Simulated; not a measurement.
# Stack of 1T-HgBr2 under 1T-TiS2, shifted by two thirds of the diagonal in a perpendicular field

Wanted: the out-of-plane response of the stack of 1T-HgBr2 under 1T-TiS2, shifted by two thirds of the diagonal. A positive field points along +c.

Calculated with an electronic-structure code; plane-wave DFT, LDA, built-in PAW, in the first sound run; inputs show where later runs differ.

**1. Set-up**

The cell holds 6 atoms: 2 Br, 1 Hg, 2 S and 1 Ti. Its edges and angles: a = 3.427 Å, b = 3.427 Å, c = 49.358 Å, α = 90.0°, β = 90.0°, γ = 120.0°. Regions: layer 1: 1T-HgBr2, 3 atoms (2 Br and 1 Hg); layer 2: 1T-TiS2, 3 atoms (2 S and 1 Ti). Vacuum lies along c.

As a file:

```cif
data_structure
_symmetry_space_group_name_H-M 'P 1'
_symmetry_Int_Tables_number 1
_cell_length_a 3.4269
_cell_length_b 3.4269
_cell_length_c 49.3582
_cell_angle_alpha 90.000
_cell_angle_beta 90.000
_cell_angle_gamma 120.000
_cell_volume 502.00
loop_
_atom_site_label
_atom_site_type_symbol
_atom_site_fract_x
_atom_site_fract_y
_atom_site_fract_z
_atom_site_occupancy
Br1 Br 0.66667 0.33333 0.40723 1
Hg2 Hg 0.00000 0.00000 0.43705 1
Br3 Br 0.33333 0.66667 0.46688 1
S4 S 0.33333 0.66667 0.52969 1
Ti5 Ti 0.66667 0.33333 0.56123 1
S6 S 0.00000 0.00000 0.59277 1
```

**2. Relaxing the slab**

The starting cell is a guess, so the in-plane lattice and the atoms are relaxed first, with the slab cut off from its images along the normal.

The input, input.yaml:

```yaml
crystal:
  lattice:
    - [3.426932, 0.0, 0.0]
    - [-1.713466, 2.967810169, 0.0]
    - [0.0, 0.0, 49.3582172828]
  atoms:
    - { symbol: Br, position: [0.6666666667, 0.3333333333, 0.4072270253] }
    - { symbol: Hg, position: [0.0, 0.0, 0.4370532078] }
    - { symbol: Br, position: [0.3333333333, 0.6666666667, 0.4668793903] }
    - { symbol: S, position: [0.3333333333, 0.6666666667, 0.5296855484] }
    - { symbol: Ti, position: [0.6666666667, 0.3333333333, 0.5612292616] }
    - { symbol: S, position: [0.0, 0.0, 0.5927729747] }
  periodic: [true, true, false]
kpoints:
  mp_grid: { grid: [12, 12, 1] }
hamiltonian:
  xc: lda
scf:
  occupations: { method: fermi_dirac, width: 0.05 }
  convergence: { dr2_threshold: 1.0e-09 }
relax:
  f_tol: 0.004
  max_steps: 90
  cell: {}
output:
  write_potential: true
  write_density: true
  volumetric_format: npy
```

Command:

```
dft run input.yaml --threads 4 --pin off --max-ram 6144MiB --backend cpu --events-out ev --progress --plain --runs-dir out
```

Numbers of over 12 decimals in the logs are rounded to 6 here.

Log:

```text
Warning: relax.cell: scf.convergence.dr2_threshold = 1e-9 eV is looser than the 1.63471128687e-10 eV advised for a relaxation that steers and ends on the stress (1e-10 eV for each atom of the cell: 6, times the square of relax.cell.stress_2d_tol = 0.05 N/m over 19.2 Å (the atoms' height at the walk's start and 5 Å past either face), 2.610e-2 GPa, over a crystal's default 0.05). What an SCF threshold leaves in a stress goes as its square root, and in the free energy as the threshold itself, and one threshold admits the most on a small cell: [figures from the program's tests cut] Set scf.convergence.dr2_threshold to 1.63471128687e-10 eV or tighter. [rest of the remark cut]
Engine: dft, aarch64-unknown-linux-gnu
Pseudopotentials: kind: paw
Pseudopotential: Br, paw, valence charge 7, recommended cutoff 420 eV (normal), Br.paw
Pseudopotential: Hg, paw, valence charge 20, recommended cutoff 420 eV (normal), Hg.paw
Pseudopotential: S, paw, valence charge 6, recommended cutoff 420 eV (normal), S.paw
Pseudopotential: Ti, paw, valence charge 12, recommended cutoff 420 eV (normal), Ti.paw
Functional definition: SPW92
  exchange = slater_x
  correlation = pw_c
Crystal: 6 atoms, lattice volume = 501.997 Å³
Basis set: ecut = 420 eV, 9777 PW (Γ)
Bands: 35, of which v1, the nominal top of the filled ones, is band 29 counted from 1 (28 counted from 0)
Symmetry: 6 space group operations
Space group: P3m1 (ITA 156), of the structure as read, at distance tolerance 7.9e-5 Å
k-points: 19 of 144 (time reversal used)
Non-local potential: Br, projectors of the file, l = 0: 2, l = 1: 2, l = 2: 2
Non-local potential: Hg, projectors of the file, l = 0: 3, l = 1: 2, l = 2: 2, l = 3: 1
Non-local potential: S, projectors of the file, l = 0: 2, l = 1: 2, l = 2: 2
Non-local potential: Ti, projectors of the file, l = 0: 3, l = 1: 2, l = 2: 3, l = 3: 1
PAW form: soft (Blöchl's): semilocal exchange-correlation on the pseudo side does not see the compensation charge
PAW frozen core: Br, regenerated for the run's functional, and the local potential with it (the file was generated under x = pbe(κ = 0.804, μ = 0.219515), c = pbe(β = 0.066725))
PAW frozen core: Hg, regenerated for the run's functional, and the local potential with it (the file was generated under x = pbe(κ = 0.804, μ = 0.219515), c = pbe(β = 0.066725))
PAW frozen core: S, regenerated for the run's functional, and the local potential with it (the file was generated under x = pbe(κ = 0.804, μ = 0.219515), c = pbe(β = 0.066725))
PAW frozen core: Ti, regenerated for the run's functional, and the local potential with it (the file was generated under x = pbe(κ = 0.804, μ = 0.219515), c = pbe(β = 0.066725))
PAW one-centre angular grid: Br, 110 points (default); XC on 64 Gauss nodes
PAW one-centre angular grid: Hg, 590 points (default); XC on 64 Gauss nodes
PAW one-centre angular grid: S, 110 points (default); XC on 64 Gauss nodes
PAW one-centre angular grid: Ti, 590 points (default); XC on 64 Gauss nodes
Initial density: superposition of atomic densities (neutral atoms: chi_scale 0, normalization atom), corrected by the library's trained network
Initial wavefunctions: pseudopotential atomic-orbital guess
Functional: x = slater, c = lda
SCF iter   1: F=—  HF=-23101.702808 eV  |F-HF|=—  |Δ(HF+E_count)|=         —  Δρ=4.08e-3  dr2=1.70e-1  ethr=1.77e-3  ⟨swp⟩=20.9  Hψ=5790  notcnv=0
preconditioner: auto → LDOS  [metal: Δε(μ)=0.040 eV  Ē_g=8.460 eV  σ=0.050 eV  W_gap=0.19  n_scr=28 (ndim 8)  ℏωp=10.7 eV  f_vac=0.739  D(μ)=0.99/eV (n_scr^D=8)  β→1.0]
SCF iter   2: F=—  HF=-23101.725685 eV  |F-HF|=—  |Δ(HF+E_count)|=   2.29e-2  Δρ=4.72e-3  dr2=3.14e-1  ethr=2.93e-4  ⟨swp⟩=4.8  Hψ=1889  notcnv=0  defer=10
SCF iter   3: F=—  HF=-23101.683663 eV  |F-HF|=—  |Δ(HF+E_count)|=   4.20e-2  Δρ=8.12e-4  dr2=1.60e-2  ethr=2.93e-4  ⟨swp⟩=3.2  Hψ=1088  notcnv=0  defer=10
SCF iter   4: F=—  HF=-23101.682728 eV  |F-HF|=—  |Δ(HF+E_count)|=   9.35e-4  Δρ=4.28e-4  dr2=5.42e-3  ethr=2.75e-5  ⟨swp⟩=3.3  Hψ=1650  notcnv=0  defer=9
SCF iter   5: F=—  HF=-23101.682209 eV  |F-HF|=—  |Δ(HF+E_count)|=   5.19e-4  Δρ=2.09e-4  dr2=1.05e-3  ethr=9.34e-6  ⟨swp⟩=2.5  Hψ=1013  notcnv=0  defer=10
SCF iter   6: F=—  HF=-23101.682129 eV  |F-HF|=—  |Δ(HF+E_count)|=   7.92e-5  Δρ=6.46e-5  dr2=4.93e-5  ethr=1.81e-6  ⟨swp⟩=2.8  Hψ=1101  notcnv=0  defer=10
SCF iter   7: F=—  HF=-23101.682140 eV  |F-HF|=—  |Δ(HF+E_count)|=   1.06e-5  Δρ=1.80e-5  dr2=4.06e-6  ethr=8.51e-8  ⟨swp⟩=3.3  Hψ=1553  notcnv=0  defer=10
SCF iter   8: F=—  HF=-23101.682018 eV  |F-HF|=—  |Δ(HF+E_count)|=   1.22e-4  Δρ=6.04e-6  dr2=3.14e-7  ethr=7.01e-9  ⟨swp⟩=2.8  Hψ=1368  notcnv=0  defer=10
SCF iter   9: F=—  HF=-23101.682018 eV  |F-HF|=—  |Δ(HF+E_count)|=   1.79e-8  Δρ=2.73e-6  dr2=1.01e-7  ethr=5.41e-10  ⟨swp⟩=3.3  Hψ=1520  notcnv=0  defer=10
SCF iter  10: F=—  HF=-23101.682018 eV  |F-HF|=—  |Δ(HF+E_count)|=   1.07e-8  Δρ=6.78e-7  dr2=3.06e-9  ethr=1.74e-10  ⟨swp⟩=2.4  Hψ=1044  notcnv=0  defer=10
SCF iter  11: F=-23101.682018 eV  HF=-23101.682018 eV  |F-HF|=3.53e-10  |Δ(HF+E_count)|=   1.50e-9  Δρ=2.92e-7  dr2=4.92e-10  ethr=1.72e-12  ⟨swp⟩=13.6  Hψ=6320  notcnv=0
SCF 1 converged in 11 iterations: F = -23101.682018 eV  dr2 = 4.92e-10
  greatest PAW one-centre occupation: 1.000 electrons in one spin orbital (limit 2), on the Hg atom at site 1 (counted from 0), in its partial waves of l = 0
relax step   1: F+E_penalty+E_count = -23101.68201824 eV  Δ(F+E_penalty+E_count) = +0.000e0 eV  max|allowed force component| = 4.803e0 eV/Å  Δτ_max = 0.0000 Å  P = +19.559 N/m  Ω = 501.997 Å³  fix = [c, alpha, beta]  reactions: c +0.000 N/m  (11 SCF iters, accepted)
Crystal: 6 atoms, lattice volume = 511.442 Å³
Basis set: ecut = 420 eV, 9963 PW (Γ)
Initial density: handed on by an earlier stage of this run
Initial wavefunctions: those handed on with the density
iter 1 solved again at ethr=1.55e-4 eV; its pass at ethr=3.10e-3 eV (dr2=8.97e-2 eV) is discarded
SCF iter   1: F=—  HF=-23103.385194 eV  |F-HF|=—  |Δ(HF+E_count)|=         —  Δρ=3.11e-3  dr2=9.16e-2  ethr=1.55e-4  ⟨swp⟩=2.9  Hψ=5617  notcnv=0
preconditioner: auto → LDOS  [insulator: Δε(μ)=0.371 eV  Ē_g=8.213 eV  σ=0.050 eV  W_gap=0.76  n_scr=28 (ndim 8)  ℏωp=10.6 eV  f_vac=0.737  D(μ)=0.47/eV (n_scr^D=6)  ε∞_Penn≈2.7  β→1.0]
SCF iter   2: F=—  HF=-23103.443476 eV  |F-HF|=—  |Δ(HF+E_count)|=   5.83e-2  Δρ=5.27e-3  dr2=6.27e-1  ethr=1.55e-4  ⟨swp⟩=4.2  Hψ=1406  notcnv=0  recentre
SCF iter   3: F=—  HF=-23103.368322 eV  |F-HF|=—  |Δ(HF+E_count)|=   7.52e-2  Δρ=1.57e-3  dr2=3.26e-2  ethr=1.55e-4  ⟨swp⟩=4.4  Hψ=1762  notcnv=0  defer=10
[...]
relax step   4: F+E_penalty+E_count = -23103.97774175 eV  Δ(F+E_penalty+E_count) = -9.259e-2 eV  max|allowed force component| = 7.618e-2 eV/Å  Δτ_max = 0.1273 Å  P = -0.470 N/m  Ω = 545.714 Å³  energy of the carried Pulay correction = -2.452e-3 eV  fix = [c, alpha, beta]  reactions: c -0.000 N/m  (12 SCF iters, accepted)
[...]
relax step   5: F+E_penalty+E_count = -23103.97997428 eV  Δ(F+E_penalty+E_count) = -2.233e-3 eV  max|allowed force component| = 2.182e-2 eV/Å  Δτ_max = 0.0242 Å  P = -0.096 N/m  Ω = 542.692 Å³  energy of the carried Pulay correction = -2.289e-3 eV  fix = [c, alpha, beta]  reactions: c -0.000 N/m  (10 SCF iters, accepted)
[...]
relax step   6: F+E_penalty+E_count = -23103.98011576 eV  Δ(F+E_penalty+E_count) = -1.415e-4 eV  max|allowed force component| = 6.654e-3 eV/Å  Δτ_max = 0.0074 Å  P = +0.002 N/m  Ω = 541.990 Å³  energy of the carried Pulay correction = -2.251e-3 eV  fix = [c, alpha, beta]  reactions: c +0.000 N/m  (10 SCF iters, accepted)
[...]
relax step   7: F+E_penalty+E_count = -23103.98011345 eV  Δ(F+E_penalty+E_count) = +2.309e-6 eV  max|allowed force component| = 1.099e-2 eV/Å  Δτ_max = 0.0028 Å  P = -0.034 N/m  Ω = 541.917 Å³  energy of the carried Pulay correction = -2.247e-3 eV  fix = [c, alpha, beta]  (8 SCF iters, rejected (line search))
[...]
relax step   8: F+E_penalty+E_count = -23103.98012515 eV  Δ(F+E_penalty+E_count) = -9.391e-6 eV  max|allowed force component| = 1.327e-3 eV/Å  Δτ_max = 0.0014 Å  P = -0.000 N/m  Ω = 541.901 Å³  energy of the carried Pulay correction = -2.246e-3 eV  fix = [c, alpha, beta]  reactions: c -0.000 N/m  (8 SCF iters, accepted)
Initial wavefunctions: pseudopotential atomic-orbital guess (no wavefunctions were taken with the density)
iter 1 solved again at ethr=1.72e-7 eV; its pass at ethr=3.10e-3 eV (dr2=9.96e-5 eV) is discarded
SCF iter   1: F=—  HF=-23103.980928 eV  |F-HF|=—  |Δ(HF+E_count)|=         —  Δρ=1.23e-4  dr2=3.68e-6  ethr=1.72e-7  ⟨swp⟩=6.1  Hψ=8483  notcnv=0
preconditioner: auto → Resta (q_TF=auto, 1.880 Å⁻¹)  ε∞=2.8  [insulator: Δε(μ)=0.479 eV  Ē_g=7.656 eV  σ=0.050 eV  W_gap=0.98  n_scr=28 (ndim 8)  ℏωp=10.3 eV  f_vac=0.731  D(μ)=0.02/eV (n_scr^D=0)  ε∞_Penn≈2.8  vacuum switching on, ρ_ref=4.3e-3 e/Å³]
SCF iter   2: F=—  HF=-23103.981901 eV  |F-HF|=—  |Δ(HF+E_count)|=   9.73e-4  Δρ=6.46e-5  dr2=4.09e-6  ethr=6.34e-9  ⟨swp⟩=3.1  Hψ=1499  notcnv=0
SCF iter   3: F=—  HF=-23103.982339 eV  |F-HF|=—  |Δ(HF+E_count)|=   4.38e-4  Δρ=3.58e-5  dr2=8.15e-6  ethr=6.34e-9  ⟨swp⟩=2.4  Hψ=1134  notcnv=0
SCF iter   4: F=—  HF=-23103.982496 eV  |F-HF|=—  |Δ(HF+E_count)|=   1.57e-4  Δρ=3.90e-6  dr2=4.58e-8  ethr=6.34e-9  ⟨swp⟩=2.5  Hψ=940  notcnv=0
SCF iter   5: F=—  HF=-23103.982509 eV  |F-HF|=—  |Δ(HF+E_count)|=   1.31e-5  Δρ=1.55e-6  dr2=7.34e-8  ethr=7.89e-11  ⟨swp⟩=3.2  Hψ=1511  notcnv=0
SCF iter   6: F=—  HF=-23103.982510 eV  |F-HF|=—  |Δ(HF+E_count)|=   6.99e-7  Δρ=6.16e-7  dr2=1.55e-9  ethr=7.89e-11  ⟨swp⟩=2.5  Hψ=840  notcnv=0
SCF iter   7: F=—  HF=-23103.982510 eV  |F-HF|=—  |Δ(HF+E_count)|=   6.27e-9  Δρ=2.69e-7  dr2=1.24e-9  ethr=1.72e-12  ⟨swp⟩=15.8  Hψ=6147  notcnv=0
SCF iter   8: F=-23103.982510 eV  HF=-23103.982510 eV  |F-HF|=5.64e-10  |Δ(HF+E_count)|=   1.85e-8  Δρ=1.61e-7  dr2=2.34e-10  ethr=1.72e-12  ⟨swp⟩=9.9  Hψ=4382  notcnv=0
SCF 9 converged in 8 iterations: F = -23103.982510 eV  dr2 = 2.34e-10
relax step   9: F+E_penalty+E_count = -23103.98250954 eV  Δ(F+E_penalty+E_count) = -2.384e-3 eV  max|allowed force component| = 1.417e-3 eV/Å  Δτ_max = 0.0000 Å  P = +0.020 N/m  Ω = 541.901 Å³  fix = [c, alpha, beta]  reactions: c +0.000 N/m  stress off target by 1.98e-2 N/m on what of the cell is left free  SCF on the basis re-selected at this cell (its energy is not comparable with the rows above)  (8 SCF iters)
basis re-selected at this cell: Δ(F+E_penalty+E_count) = -2.384e-3 eV, ΔP = +0.020 N/m vs the last step (what re-selecting the basis moved, of the pressure what is left beyond the Pulay correction that the steps carried, after the strain that the cell walked since its last selection, with what the two solves' SCF thresholds leave and, on support functions, any second-order correction that the steps lacked; it is no m [...]
WARN: The output density's exchange-correlation potential varies sharply where the density is thin. Do not read a vacuum level from v_tot or v_xc, or from such a field of the output density. On a cell that repeats whose density bears no net charge and no dipole along the vacuum's axis use v_es (v_loc + v_h of the components); under efield.dipole_correction with no amplitude use v_es + v_field, which holds any externa [...]
SCF converged after 8 iterations
Free energy (F): -23103.982510 eV
Harris-Foulkes:  -23103.982510 eV  (|F-HF|=5.64e-10)
Internal energy: -23103.982213 eV  (E = F + TS)
E sigma→0 (E₀):  -23103.982361 eV
Entropy (-TS):   -0.000297 eV (-0.050 meV/atom)
Fermi energy:    -6.022776 eV
--- Per-component energies (eV) ---
  E_band       = -1512.736572
  E_kinetic    = 1357.563933
  E_local      = -240283.602040  (includes V_loc(G=0)·N_el)
  E_nonlocal   = 295.070566
  E_hartree    = 119268.882195
  E_xc         = -1029.858640
  E_vxc        = -767.939103  (∫ρ·V_xc dr)
  E_paw        = -16112.218667  (= ΣΔE_a)
  E_vpaw       = -651.598043  (= ΣTr[D̂ρ^β])
  E_aug_tail   = 0.000933  (compensation charges beyond the density's cutoff)
  E_ewald      = 113398.558048
  E_core_change = 1.621461  (= ΣΔE_core)
  E_smearing   = -0.000297  (= −TS)
  E_closure    = -0.000000  (closes the sum)
  Σ components = -23103.982510   (vs F -23103.982510, Δ=0.00e0)
--- Forces (eV/Å), atoms counted from 1 ---
  atom   1  Br    -0.00000000    -0.00000000    -0.00040321
  atom   2  Hg     0.00000000     0.00000000    -0.00022517
  atom   3  Br     0.00000000     0.00000000    -0.00035742
  atom   4  S      0.00000000     0.00000000    -0.00118315
  atom   5  Ti     0.00000000     0.00000000    -0.00049257
  atom   6  S      0.00000000    -0.00000000     0.00116760
  max |Σ_I F_I| component: 1.49e-3 eV/Å
--- 2D stress c σ (N/m, compression-positive) ---
        0.019753      -0.000000       0.000000
        0.000000       0.019753      -0.000000
        0.000000      -0.000000       0.000000
  P = ½ c Tr σ = 0.0198 N/m
--- Band table (eV; the first three rows and the last of 19) ---
  k-point 0: bands = [... 25 lower, -6.3595, -6.3595, -6.2441, -6.2441, -5.7645, -5.7645, -4.8528, -4.3180, ... 2 higher]
  k-point 1: bands = [... 25 lower, -6.8073, -6.6646, -6.6218, -6.3941, -5.5705, -5.4232, -4.7169, -4.1012, ... 2 higher]
  k-point 2: bands = [... 25 lower, -7.2828, -7.0808, -6.5374, -6.5276, -5.5276, -5.0227, -4.5188, -3.7822, ... 2 higher]
  k-point 18: bands = [... 25 lower, -8.3571, -8.1257, -7.5698, -7.3514, -5.3826, -4.6018, -4.5919, -4.2884, ... 2 higher]
  the weakly bound empty levels are not read free of the cell's end (no_gap_told)
--- Relaxed structure (8 steps of the walk, 7 accepted, 1 SCFs on fresh bases) ---
  F+E_penalty+E_count = -23103.98250954 eV   max|allowed force component| = 1.417e-3 eV/Å   (the final SCF, on the basis selected at the relaxed cell)
  cell:  # Å, volume = 541.9015 Å³
    - [3.560534, 0.0, 0]
    - [-1.780267, 3.083513, 0]
    - [0, 0, 49.3582172828]
  atoms:
    - { symbol: Br, position: [0.666667, 0.333333, 0.397140] }
    - { symbol: Hg, position: [-1.0312419381581998e-18, -2.062483876316399e-18, 0.433702] }
    - { symbol: Br, position: [0.333333, 0.666667, 0.470440] }
    - { symbol: S, position: [0.333333, 0.666667, 0.538058] }
    - { symbol: Ti, position: [0.666667, 0.333333, 0.564547] }
    - { symbol: S, position: [-5.580490510658416e-19, -1.1160981021316836e-18, 0.590960] }
```

Elapsed: 77 s, on 4 threads of Arm Neoverse V2, shared host; peak memory 0.99 GiB; 5.1 min of CPU time.

Step by step:

```
step  energy less that of the first step (eV)  largest force component (eV/Å)  volume (Å³)
   1                                   0.0000                          4.8034       502.00
   2                                  -1.6810                          1.8976       511.44
   3                                  -2.2031                          0.6956       524.56
   4                                  -2.2957                          0.0762       545.71
   5                                  -2.2980                          0.0218       542.69
   6                                  -2.2981                          0.0067       541.99
   7                                  -2.2981                          0.0110       541.92
   8                                  -2.2981                          0.0013       541.90
  9*                                  -2.3005                          0.0014       541.90
```

Relaxation steps marked * repeat the geometry before them on a plane-wave basis chosen anew for their cell, so energy and pressure can jump there. Relaxation step 7 was tried and not accepted.

The run keeps the 6 symmetry operations that it works with, so distortions that break them were not tested.

```
cell as run  before  after  change
      a (Å)   3.427  3.561  +3.9 %
      b (Å)   3.427  3.561  +3.9 %
```

The atoms that moved most (Å, along periodic axes as changes of fractional coordinates times the final cell, across vacuum about the mean position):

```
atom     dx     dy      dz  length
 Br1  0.000  0.000  -0.498   0.498
  S4  0.000  0.000   0.413   0.413
 Br3  0.000  0.000   0.176   0.176
 Hg2  0.000  0.000  -0.165   0.165
 Ti5  0.000  0.000   0.164   0.164
  S6  0.000  0.000  -0.090   0.090
```

Final coordinates:

```cif
data_structure
_symmetry_space_group_name_H-M 'P 1'
_symmetry_Int_Tables_number 1
_cell_length_a 3.5605
_cell_length_b 3.5605
_cell_length_c 49.3582
_cell_angle_alpha 90.000
_cell_angle_beta 90.000
_cell_angle_gamma 120.000
_cell_volume 541.90
loop_
_atom_site_label
_atom_site_type_symbol
_atom_site_fract_x
_atom_site_fract_y
_atom_site_fract_z
_atom_site_occupancy
Br1 Br 0.66667 0.33333 0.39714 1
Hg2 Hg 0.00000 0.00000 0.43370 1
Br3 Br 0.33333 0.66667 0.47044 1
S4 S 0.33333 0.66667 0.53806 1
Ti5 Ti 0.66667 0.33333 0.56455 1
S6 S 0.00000 0.00000 0.59096 1
```

This step gave:

| Property | Result |
| --- | --- |
| energy at zero smearing | -23103.9824 eV |

The lattice constant a goes from 3.427 to 3.561 Å.

[end of part 1 of 3]

[Logs are printed without paths, hosts, clocks, repeated set-up lines and the standing remarks that a program may print on its own settings, such as how far it seeks lower states.]

[Hosts, paths, dates, database ids (printed as entryN), source tags and the programs' standing remarks are cut or masked in the printed files.]

[Maps of the electrostatic potential energy from the program leave out the sawtooth potential of an applied field or a dipole correction, so their vacuum need not be flat; planar profiles and work functions include it.]
